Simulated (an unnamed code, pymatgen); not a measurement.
## Powder indexing, worked

Radiation: neutrons of λ = 1.5402 Å (absorption by Ir left out). One phase. Its formula is Ca2Ir.

Calculated pattern (pymatgen): kinematic powder neutron diffraction, constant wavelength, bound coherent scattering lengths of natural elements, Lorentz factor 1/(sin² θ cos θ), nuclear scattering alone, no thermal factor. Listed are lines of intensity 2 or more between 0° and 80°.

| 2θ (°) | d (Å) | I |
| --- | --- | --- |
| 20.856 | 4.2546 | 20.5 |
| 35.550 | 2.5226 | 100.0 |
| 36.541 | 2.4564 | 81.2 |
| 42.447 | 2.1273 | 5.4 |
| 51.900 | 1.7599 | 51.5 |
| 57.226 | 1.6081 | 6.6 |
| 58.901 | 1.5663 | 12.0 |
| 63.192 | 1.4699 | 5.6 |
| 65.136 | 1.4306 | 72.7 |
| 65.778 | 1.4182 | 30.6 |
| 71.340 | 1.3207 | 54.9 |
| 75.260 | 1.2613 | 4.5 |
| 77.660 | 1.2282 | 24.8 |

Find the lattice, the cell and the symmetry.

A cell with hexagonal axes accounts for every line: 1/d² = 4(h² + hk + k²)/(3a²) + l²/c². Least squares over the listed lines gives 4/(3a²) = 0.055243 and 1/c² = 0.101904 Å⁻².

| 2θ (°) | 1/d² obs | hkl | 1/d² calc |
| --- | --- | --- | --- |
| 20.856 | 0.05524 | 100 | 0.05524 |
| 35.550 | 0.15715 | 101 | 0.15715 |
| 36.541 | 0.16573 | 110 | 0.16573 |
| 42.447 | 0.22097 | 200 | 0.22097 |
| 51.900 | 0.32287 | 201 | 0.32288 |
| 57.226 | 0.38670 | 210 | 0.38670 |
| 58.901 | 0.40762 | 002 | 0.40761 |
| 63.192 | 0.46286 | 102 | 0.46286 |
| 65.136 | 0.48860 | 211 | 0.48860 |
| 65.778 | 0.49719 | 300 | 0.49719 |
| 71.340 | 0.57334 | 112 | 0.57334 |
| 75.260 | 0.62858 | 202 | 0.62859 |
| 77.660 | 0.66291 | 220 | 0.66292 |

Cell: a = 4.9128 Å, c = 3.1326 Å; volume 65.5 Å³.

In the true structure no condition holds for general hkl: the lattice is primitive. The space group sets no further condition on zones or rows. Absences alone leave P3, P-3, P312, P321, P3m1, P31m, P-31m, P-3m1, P6, P-6, P6/m, P622, P6mm, P-6m2, P-62m and P6/mmm; intensities must choose among them. The listed lines don't settle it: they also obey conditions that the true group lacks (for one, hhl: l=2n), since the lines that break them are weak, overlapped or out of range. Groups such as P31c, P-31c, P6_3mc, P-62c, P6_3/mmc, P6_3, P6_3/m and P6_322, each with conditions of its own, can't be excluded from this list.

In the model, 1 formula unit of Ca2Ir fills the cell, 21.8 Å³ a site, density 6.91 g/cm³.

The pattern was computed from this structure, Ca₂Ir, P6/mmm (no. 191):

| site | atom | x | y | z |
| --- | --- | --- | --- | --- |
| 1a | Ir | 0 | 0 | 0 |
| 2d | Ca | 2/3 | 1/3 | 1/2 |

The structure is made up (other elements in a known structure type) and was relaxed with DFT (PBE) in that symmetry; it need not be stable.

Measured cost of the runs behind these results (Ca2Ir), all on 4 threads of Intel Xeon Platinum 8259CL at 2.50GHz (Skylake/Cascade Lake), shared host:

| program | run | level | atoms | k-mesh | cutoff | wall time |
| --- | --- | --- | --- | --- | --- | --- |
| pymatgen | neutron powder pattern | – | – | – | – | 2.6 s |
| unnamed code | cell relaxation | PBE | 3 | 6×6×8 | 420 eV | 6 s |

[A formula made up here can match a known compound.]
